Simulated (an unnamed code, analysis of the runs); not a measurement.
# linear Os-I chain: one bond drawn out, part 2 of 3

How fast does the current decay across a gap in a linear Os-I chain?

unnamed code; DFT PBE, plane waves, PAW; relaxation of a chain's period (the session's first sound run).

So far, conductance of the junction (G₀): step 4 (transmission between the leads, stretch of the bond -0.2 Å …) 1.56; step 5 (stretch of the bond 0.3 Å, k-mesh 1×1×4) 1.17.

In doubt: warnings of the run leave room for a lower electronic state, so energies may not be the lowest and differences between runs may mislead.

## (6) Conductance and thermopower from T(E)

This step: Landauer integrals over the computed T(E), interpolated linearly between its energies (analysis of the runs above).

Conductance and thermopower are moments of T(E) over the thermal window; sliding the window along E stands for a gate that leaves T(E) rigid.

Numbers from this step:

* conductance at 300 K, interpolated from T(E): 1.168 G₀
* thermopower at 300 K: 7.658 μV/K
* Lorenz number over L0: 0.9947
* spin polarisation of the transmission: -41.22 %

T(E) held rigid; rough near sharp steps of T(E). Conductance at 300 K against shift of the leads' level:

shift of the leads' level (eV), conductance at 300 K (G₀) and a bar from the least value:
```
     -1.6       0.85 ##
     -1.4       0.89 ###
     -1.2       0.91 ###
     -1.0       0.95 #####
     -0.8       1.25 ##############
     -0.6       1.57 #######################
     -0.4       1.80 ##############################
     -0.2       1.40 ##################
      0.0       1.17 ###########
      0.2       0.91 ####
      0.4       0.82 #
      0.6       1.00 ######
      0.8       1.29 ###############
      1.0       0.94 ####
      1.2       0.79 
      1.4       0.84 ##
      1.6       0.87 ##
```

T(E) held rigid; rough near sharp steps of T(E). The thermopower at 300 K by shift of the leads' level:

shift of the leads' level (eV), thermopower at 300 K (μV/K) and a bar from the least value:
```
    -1.65       -6.5 ######
    -1.55       -1.9 ##########
    -1.45       -0.9 ###########
    -1.40       -0.8 ###########
    -1.30       -0.9 ###########
    -1.20       -0.9 ###########
    -1.10       -1.0 ###########
    -1.05       -2.0 ##########
    -0.95       -9.6 ####
    -0.85      -11.3 ###
    -0.75       -8.9 ####
    -0.65       -7.5 #####
    -0.60      -10.8 ###
    -0.50       -6.3 ######
    -0.40        9.6 ###################
    -0.30        9.8 ###################
    -0.20        6.0 ################
    -0.15        6.1 ################
    -0.05        7.1 #################
     0.05        8.4 ##################
     0.15        9.8 ###################
     0.20       10.0 ###################
     0.30        3.5 ##############
     0.40       -1.0 ###########
     0.50       -6.5 ######
     0.60      -14.4 
     0.65      -11.6 ##
     0.75       -6.9 ######
     0.85       -1.7 ##########
     0.95       23.3 ##############################
     1.05       17.0 #########################
     1.10       -1.4 ##########
     1.20       -3.7 #########
     1.30       -2.2 ##########
     1.40       -1.4 ##########
     1.45       -1.2 ###########
     1.55       -0.9 ###########
     1.65       -0.7 ###########
```

The two levels move by half the bias each and T(E) is held rigid. Table of current from the zero-bias T(E) by bias:

```csv
bias (V),current from the zero-bias T(E) (μA)
0.000,0
0.100,9.05
0.200,18.1
0.300,27.1
0.400,36.0
0.500,45.0
0.600,54.0
0.700,63.4
0.800,73.3
0.900,83.6
1.000,94.1
1.100,104
1.200,115
1.300,124
1.400,134
1.500,145
1.600,154
1.700,164
1.800,174
1.900,183
2.000,191
```

By hand, Mott's formula: S = −(π²k²T/3e) d ln T/dE, and π²k²T/3e = 7.33 μV/K × eV at 300 K. The computed T is 2.52 at -0.075 eV and 2.17 at +0.065 eV (both spins added), so d ln T/dE ≈ -1.05 per eV and S ≈ 7.68 μV/K, against 7.66 from the integrals.

The thermopower is 7.66 μV/K. The Lorenz ratio is 0.99, where the Wiedemann-Franz law gives 1. Moving the level by up to 0.1 eV either way gives 6.6 to 9.1 μV/K.

## (7) The open system, stretch of the bond 0.7 Å, k-mesh 1×1×4

This step: DFT PBE, plane waves, PAW; transmission of a junction in a chain (unnamed code).

The bond is now opened by 0.7 Å, the other bonds kept.

The cell differs from the one that the last finished run ended in (c 30.243 → 30.643 Å).

input.yaml

```yaml
crystal:
  lattice:
    - [7.5, 0.0, 0.0]
    - [0.0, 7.5, 0.0]
    - [0.0, 0.0, 30.6432135565]
  atoms:
    - { symbol: Os, position: [0.5, 0.5, 0.0], spin: 1.62 }
    - { symbol: I, position: [0.5, 0.5, 0.081429704] }
    - { symbol: Os, position: [0.5, 0.5, 0.162859407], spin: 1.62 }
    - { symbol: I, position: [0.5, 0.5, 0.244289111] }
    - { symbol: Os, position: [0.5, 0.5, 0.325718814], spin: 1.62 }
    - { symbol: I, position: [0.5, 0.5, 0.407148518] }
    - { symbol: Os, position: [0.5, 0.5, 0.511421779], spin: 1.62 }
    - { symbol: I, position: [0.5, 0.5, 0.592851482] }
    - { symbol: Os, position: [0.5, 0.5, 0.674281186], spin: 1.62 }
    - { symbol: I, position: [0.5, 0.5, 0.755710889] }
    - { symbol: Os, position: [0.5, 0.5, 0.837140593], spin: 1.62 }
    - { symbol: I, position: [0.5, 0.5, 0.918570296] }
magnetization:
  spin_polarized: true
kpoints:
  mp_grid: { grid: [1, 1, 4] }
scf:
  occupations: { method: fermi_dirac, width: 0.05 }
hamiltonian:
  xc: pbe
output:
  transmission:
    e_range: [-2, 2]
    de: 0.035
    kmesh: [1, 1]
    reduced_basis: true
    leads: [[10, 0]]
  dos: { projected: true, e_range: [-4, 3] }
  write_potential: true
  write_density: true
  volumetric_format: npy
```

The run is started by

```bash
> dft run input.yaml --threads 4 --pin off --max-ram 8192MiB --backend cpu --events-out ev --progress --plain --runs-dir out
```

Elapsed: 2.1 min, on 4 threads of Intel Xeon Platinum 8488C (Sapphire Rapids), shared host; peak memory 4 GiB; 7.6 min of CPU time.

Table of transmission by energy, zero at the Fermi level:

```csv
energy (eV),spin up,spin down
-2.000,0,0
-1.895,0,0
-1.790,0.442,0
-1.685,0.746,0
-1.615,0.834,0
-1.510,0.927,0
-1.405,1.01,0
-1.300,1.09,0
-1.195,1.17,0
-1.090,1.23,0
-0.985,1.25,0.00738
-0.915,1.23,0.0525
-0.810,1.16,0.150
-0.705,1.04,0.280
-0.600,0.886,0.425
-0.495,0.721,1.04
-0.390,0.568,0.927
-0.285,0.439,0.725
-0.215,0.366,0.749
-0.110,0.274,0.766
-0.005,0.195,0.768
0.100,0.125,0.764
0.205,0.0564,0.763
0.310,0,0.773
0.415,0,0.801
0.485,0,0.835
0.590,0.0606,0.919
0.695,0.210,1.06
0.800,0.312,1.31
0.905,0.386,1.75
0.975,0.425,1.94
1.010,0.442,0.0759
1.115,0.487,0.233
1.185,0.512,0.298
1.290,0.543,0.367
1.395,0.569,0.416
1.500,0.591,0.455
1.605,0.609,0.486
1.710,0.625,0.512
1.815,0.639,0.534
1.885,0.647,0.547
```

The conductance is 0.480 G₀, with 2 spin-up and 2 spin-down channels open in the lead. The conductance is 0.41 times that of the last run that gave one. The lead's Hamiltonian steps by 184.6 meV, which the program calls too much for a lead. The largest term of the program's error estimate is 28 %.

## (8) The open system, stretch of the bond 1.2 Å, k-mesh 1×1×4

The bond is now opened by 1.2 Å, the other bonds kept.

The cell differs from the one that the last finished run ended in (c 30.643 → 31.143 Å).

input.yaml, the sections that differ from step 7:

```yaml
crystal:
  lattice:
    - [7.5, 0.0, 0.0]
    - [0.0, 7.5, 0.0]
    - [0.0, 0.0, 31.1432135565]
  atoms:
    - { symbol: Os, position: [0.5, 0.5, 0.0], spin: 1.62 }
    - { symbol: I, position: [0.5, 0.5, 0.080122361] }
    - { symbol: Os, position: [0.5, 0.5, 0.160244722], spin: 1.62 }
    - { symbol: I, position: [0.5, 0.5, 0.240367083] }
    - { symbol: Os, position: [0.5, 0.5, 0.320489444], spin: 1.62 }
    - { symbol: I, position: [0.5, 0.5, 0.400611805] }
    - { symbol: Os, position: [0.5, 0.5, 0.519265835], spin: 1.62 }
    - { symbol: I, position: [0.5, 0.5, 0.599388195] }
    - { symbol: Os, position: [0.5, 0.5, 0.679510556], spin: 1.62 }
    - { symbol: I, position: [0.5, 0.5, 0.759632917] }
    - { symbol: Os, position: [0.5, 0.5, 0.839755278], spin: 1.62 }
    - { symbol: I, position: [0.5, 0.5, 0.919877639] }
# magnetization, kpoints, scf, hamiltonian, output: as in step 7
```

Wall time 2.4 min (4 threads); peak memory 4 GiB; 8.6 min of CPU time.

The conductance is 0.0837 G₀, with 2 spin-up and 2 spin-down channels open in the lead. The conductance is 0.17 times that of the last run that gave one. The lead's Hamiltonian steps by 231.8 meV, which the program calls too much for a lead. The largest term of the program's error estimate is 70 %.

## (9) The open system, stretch of the bond 1.8 Å, k-mesh 1×1×4

The bond is now opened by 1.8 Å, the other bonds kept.

The cell differs from the one that the last finished run ended in (c 31.143 → 31.743 Å).

input.yaml

```yaml
crystal:
  lattice:
    - [7.5, 0.0, 0.0]
    - [0.0, 7.5, 0.0]
    - [0.0, 0.0, 31.7432135565]
  atoms:
    - { symbol: Os, position: [0.5, 0.5, 0.0], spin: 1.62 }
    - { symbol: I, position: [0.5, 0.5, 0.078607914] }
    - { symbol: Os, position: [0.5, 0.5, 0.157215828], spin: 1.62 }
    - { symbol: I, position: [0.5, 0.5, 0.235823742] }
    - { symbol: Os, position: [0.5, 0.5, 0.314431655], spin: 1.62 }
    - { symbol: I, position: [0.5, 0.5, 0.393039569] }
    - { symbol: Os, position: [0.5, 0.5, 0.528352517], spin: 1.62 }
    - { symbol: I, position: [0.5, 0.5, 0.606960431] }
    - { symbol: Os, position: [0.5, 0.5, 0.685568345], spin: 1.62 }
    - { symbol: I, position: [0.5, 0.5, 0.764176258] }
    - { symbol: Os, position: [0.5, 0.5, 0.842784172], spin: 1.62 }
    - { symbol: I, position: [0.5, 0.5, 0.921392086] }
magnetization:
  spin_polarized: true
kpoints:
  mp_grid: { grid: [1, 1, 4] }
scf:
  occupations: { method: fermi_dirac, width: 0.05 }
hamiltonian:
  xc: pbe
output:
  transmission:
    e_range: [-2, 2]
    de: 0.035
    kmesh: [1, 1]
    reduced_basis: true
    leads: [[10, 0]]
  dos: { projected: true, e_range: [-4, 3] }
  write_potential: true
  write_density: true
  volumetric_format: npy
  elf: true
```

Elapsed: 3.3 min, on 4 threads; peak memory 4.6 GiB.

The conductance is 0.0130 G₀, with 2 spin-up and 2 spin-down channels open in the lead. The conductance is 0.15 times that of the last run that gave one. The lead's Hamiltonian steps by 235.1 meV, which the program calls too much for a lead. The largest term of the program's error estimate is 84 %.

## (10) Landauer integrals

This step: Landauer integrals over the computed T(E), interpolated linearly between its energies (analysis of the runs above).

Numbers from this step:

* conductance at 300 K, interpolated from T(E): 0.01296 G₀
* thermopower at 300 K: -1.873 μV/K
* Lorenz number over L0: 1.004
* spin polarisation of the transmission: -58.01 %

T(E) held rigid; rough near sharp steps of T(E). Conductance at 300 K against shift of the leads' level:

shift of the leads' level (eV), conductance at 300 K (G₀) and a bar:
```
    -1.65      0.004 
    -1.55      0.008 #
    -1.45      0.012 ##
    -1.40      0.015 ##
    -1.30      0.021 ####
    -1.20      0.023 ####
    -1.10      0.022 ####
    -1.05      0.021 ####
    -0.95      0.019 ###
    -0.85      0.018 ###
    -0.75      0.017 ###
    -0.65      0.017 ###
    -0.60      0.017 ###
    -0.50      0.018 ###
    -0.40      0.020 ###
    -0.30      0.016 ##
    -0.20      0.013 ##
    -0.15      0.013 ##
    -0.05      0.013 ##
     0.05      0.013 ##
     0.15      0.013 ##
     0.20      0.013 ##
     0.30      0.014 ##
     0.40      0.016 ###
     0.50      0.020 ###
     0.60      0.029 #####
     0.65      0.035 #######
     0.75      0.053 ###########
     0.85      0.077 ################
     0.95      0.084 #################
     1.05      0.093 ###################
     1.10      0.102 #####################
     1.20      0.114 ########################
     1.30      0.121 #########################
     1.40      0.127 ###########################
     1.45      0.130 ###########################
     1.55      0.135 #############################
     1.65      0.141 ##############################
```

T(E) held rigid; rough near sharp steps of T(E). Table of thermopower at 300 K by shift of the leads' level:

```csv
shift of the leads' level (eV),thermopower at 300 K (μV/K)
-1.6,-40.8
-1.4,-29.0
-1.2,-2.25
-1.0,8.15
-0.8,2.45
-0.6,-0.968
-0.4,-0.524
-0.2,4.86
0.0,-1.87
0.2,-1.47
0.4,-11.2
0.6,-29.4
0.8,-27.0
1.0,-8.64
1.2,-5.52
1.4,-3.38
1.6,-3.12
```

The two levels move by half the bias each and T(E) is held rigid. Current from the zero-bias T(E) against bias:

```csv
bias (V),current from the zero-bias T(E) (μA)
0.000,0
0.100,0.100
0.200,0.201
0.300,0.303
0.400,0.404
0.500,0.508
0.600,0.619
0.700,0.743
0.800,0.880
0.900,1.02
1.000,1.16
1.100,1.32
1.200,1.48
1.300,1.67
1.400,1.89
1.500,2.15
1.600,2.44
1.700,2.79
1.800,3.17
1.900,3.57
2.000,3.97
```

The thermopower is -1.87 μV/K. The Lorenz ratio is 1.00, where the Wiedemann-Franz law gives 1. Moving the level by up to 0.1 eV either way gives -2.2 to -0.20 μV/K.

## (11) Transmission between the leads, stretch of the bond 2.5 Å, k-mesh 1×1×4

This step: DFT PBE, plane waves, PAW; transmission of a junction in a chain (unnamed code).

The bond is now opened by 2.5 Å, the other bonds kept.

The cell differs from the one that the last finished run ended in (c 31.743 → 32.443 Å).

input.yaml

```yaml
crystal:
  lattice:
    - [7.5, 0.0, 0.0]
    - [0.0, 7.5, 0.0]
    - [0.0, 0.0, 32.4432135565]
  atoms:
    - { symbol: Os, position: [0.5, 0.5, 0.0], spin: 1.62 }
    - { symbol: I, position: [0.5, 0.5, 0.076911857] }
    - { symbol: Os, position: [0.5, 0.5, 0.153823714], spin: 1.62 }
    - { symbol: I, position: [0.5, 0.5, 0.230735571] }
    - { symbol: Os, position: [0.5, 0.5, 0.307647427], spin: 1.62 }
    - { symbol: I, position: [0.5, 0.5, 0.384559284] }
    - { symbol: Os, position: [0.5, 0.5, 0.538528859], spin: 1.62 }
    - { symbol: I, position: [0.5, 0.5, 0.615440716] }
    - { symbol: Os, position: [0.5, 0.5, 0.692352573], spin: 1.62 }
    - { symbol: I, position: [0.5, 0.5, 0.769264429] }
    - { symbol: Os, position: [0.5, 0.5, 0.846176286], spin: 1.62 }
    - { symbol: I, position: [0.5, 0.5, 0.923088143] }
magnetization:
  spin_polarized: true
kpoints:
  mp_grid: { grid: [1, 1, 4] }
scf:
  occupations: { method: fermi_dirac, width: 0.05 }
hamiltonian:
  xc: pbe
output:
  transmission:
    e_range: [-2, 2]
    de: 0.035
    kmesh: [1, 1]
    reduced_basis: true
    leads: [[10, 0]]
  dos: { projected: true, e_range: [-4, 3] }
  write_potential: true
  write_density: true
  volumetric_format: npy
```

Elapsed: 3.9 min, on 4 threads; peak memory 4.7 GiB.

Table of transmission by energy, zero at the Fermi level:

```csv
energy (eV),spin up,spin down
-2.000,0,0
-1.790,4.1e-4,0
-1.615,1.0e-3,0
-1.545,0.0655,0
-1.405,0.00295,0
-1.195,0.00525,0
-0.985,0.00453,0
-0.810,0.00398,9.4e-5
-0.600,0.00370,3.4e-4
-0.390,0.00264,0.00287
-0.215,0.00153,0.00162
-0.005,7.3e-4,0.00245
0.205,0,0.00325
0.415,0,0.00441
0.590,0.00200,0.00639
0.800,0.00768,0.0145
1.010,0.0141,0.0244
1.185,0.0201,0.0443
1.395,0.0281,0.0462
1.605,0.0368,0.0485
1.815,0.0459,0.0522
```

The conductance is 0.00160 G₀, with 2 spin-up and 2 spin-down channels open in the lead. The conductance is 0.12 times that of the last run that gave one. The lead's Hamiltonian steps by 235.4 meV, which the program calls too much for a lead. The largest term of the program's error estimate is 91 %.

## (12) Transmission, stretch of the bond 3.3 Å, k-mesh 1×1×4

The bond is now opened by 3.3 Å, the other bonds kept.

The cell differs from the one that the last finished run ended in (c 32.443 → 33.243 Å).

input.yaml, the sections that differ from step 11:

```yaml
crystal:
  lattice:
    - [7.5, 0.0, 0.0]
    - [0.0, 7.5, 0.0]
    - [0.0, 0.0, 33.2432135565]
  atoms:
    - { symbol: Os, position: [0.5, 0.5, 0.0], spin: 1.62 }
    - { symbol: I, position: [0.5, 0.5, 0.075060968] }
    - { symbol: Os, position: [0.5, 0.5, 0.150121936], spin: 1.62 }
    - { symbol: I, position: [0.5, 0.5, 0.225182905] }
    - { symbol: Os, position: [0.5, 0.5, 0.300243873], spin: 1.62 }
    - { symbol: I, position: [0.5, 0.5, 0.375304841] }
    - { symbol: Os, position: [0.5, 0.5, 0.549634191], spin: 1.62 }
    - { symbol: I, position: [0.5, 0.5, 0.624695159] }
    - { symbol: Os, position: [0.5, 0.5, 0.699756127], spin: 1.62 }
    - { symbol: I, position: [0.5, 0.5, 0.774817095] }
    - { symbol: Os, position: [0.5, 0.5, 0.849878064], spin: 1.62 }
    - { symbol: I, position: [0.5, 0.5, 0.924939032] }
# magnetization, kpoints, scf, hamiltonian, output: as in step 11
```

Run time: 4.1 min. Hardware: 4 threads; peak memory 4.8 GiB.

Table of transmission by energy, zero at the Fermi level:

```csv
energy (eV),spin up,spin down
-2.000,0,0
-1.790,3.1e-5,0
-1.615,7.7e-5,0
-1.545,0.00315,0
-1.405,2.3e-4,0
-1.195,4.4e-4,0
-0.985,3.9e-4,0
-0.810,3.5e-4,7.5e-6
-0.600,3.4e-4,2.8e-5
-0.390,2.5e-4,3.0e-4
-0.215,1.5e-4,1.4e-4
-0.005,7.5e-5,2.3e-4
0.205,0,3.1e-4
0.415,0,4.4e-4
0.590,3.8e-4,6.6e-4
0.800,0.00151,0.00157
1.010,0.00292,0.00467
1.185,0.00438,0.00911
1.395,0.00649,0.00985
1.605,0.00903,0.0109
1.815,0.0120,0.0123
```

The conductance is 1.5e-4 G₀, with 2 spin-up and 2 spin-down channels open in the lead. The conductance is 0.095 times that of the last run that gave one. The lead's Hamiltonian steps by 235.5 meV, which the program calls too much for a lead. The largest term of the program's error estimate is 98 %.

## (13) The open system, stretch of the bond 4.2 Å, k-mesh 1×1×4

The bond is now opened by 4.2 Å, the other bonds kept.

The cell differs from the one that the last finished run ended in (c 33.243 → 34.143 Å).

input.yaml, the sections that differ from step 12:

```yaml
crystal:
  lattice:
    - [7.5, 0.0, 0.0]
    - [0.0, 7.5, 0.0]
    - [0.0, 0.0, 34.1432135565]
  atoms:
    - { symbol: Os, position: [0.5, 0.5, 0.0], spin: 1.62 }
    - { symbol: I, position: [0.5, 0.5, 0.073082394] }
    - { symbol: Os, position: [0.5, 0.5, 0.146164789], spin: 1.62 }
    - { symbol: I, position: [0.5, 0.5, 0.219247183] }
    - { symbol: Os, position: [0.5, 0.5, 0.292329577], spin: 1.62 }
    - { symbol: I, position: [0.5, 0.5, 0.365411972] }
    - { symbol: Os, position: [0.5, 0.5, 0.561505634], spin: 1.62 }
    - { symbol: I, position: [0.5, 0.5, 0.634588028] }
    - { symbol: Os, position: [0.5, 0.5, 0.707670423], spin: 1.62 }
    - { symbol: I, position: [0.5, 0.5, 0.780752817] }
    - { symbol: Os, position: [0.5, 0.5, 0.853835211], spin: 1.62 }
    - { symbol: I, position: [0.5, 0.5, 0.926917606] }
# magnetization, kpoints, scf, hamiltonian, output: as in step 12
```

Run time: 4.1 min. Hardware: 4 threads; peak memory 4.9 GiB.

Table of transmission by energy, zero at the Fermi level:

```csv
energy (eV),spin up,spin down
-2.000,0,0
-1.790,8.6e-7,0
-1.615,6.3e-6,0
-1.405,1.7e-5,0
-1.195,2.4e-5,0
-0.985,2.5e-5,1.9e-8
-0.810,2.4e-5,3.5e-7
-0.600,2.3e-5,1.8e-6
-0.390,1.9e-5,2.0e-5
-0.215,1.3e-5,9.3e-6
-0.005,5.7e-6,1.4e-5
0.205,1.9e-6,2.3e-5
0.415,0,3.7e-5
0.590,1.9e-5,5.5e-5
0.800,2.5e-4,1.1e-4
1.010,5.3e-4,0
1.185,8.1e-4,0.00137
1.395,0.00124,0.00159
1.605,0.00178,0.00186
1.815,0.00250,0.00224
```

The conductance is 1.0e-5 G₀, with 2 spin-up and 3 spin-down channels open in the lead. The conductance is 0.067 times that of the last run that gave one. The lead's Hamiltonian steps by 235.4 meV, which the program calls too much for a lead. The largest term of the program's error estimate is 124 %.

[end of part 2 of 3]

[Logs are printed without paths, hosts, clocks, repeated set-up lines and the standing remarks that a program may print on its own settings, such as how far it seeks lower states.]

[Hosts, paths, dates, database ids (printed as entryN), source tags and the programs' standing remarks are cut or masked in the printed files.]
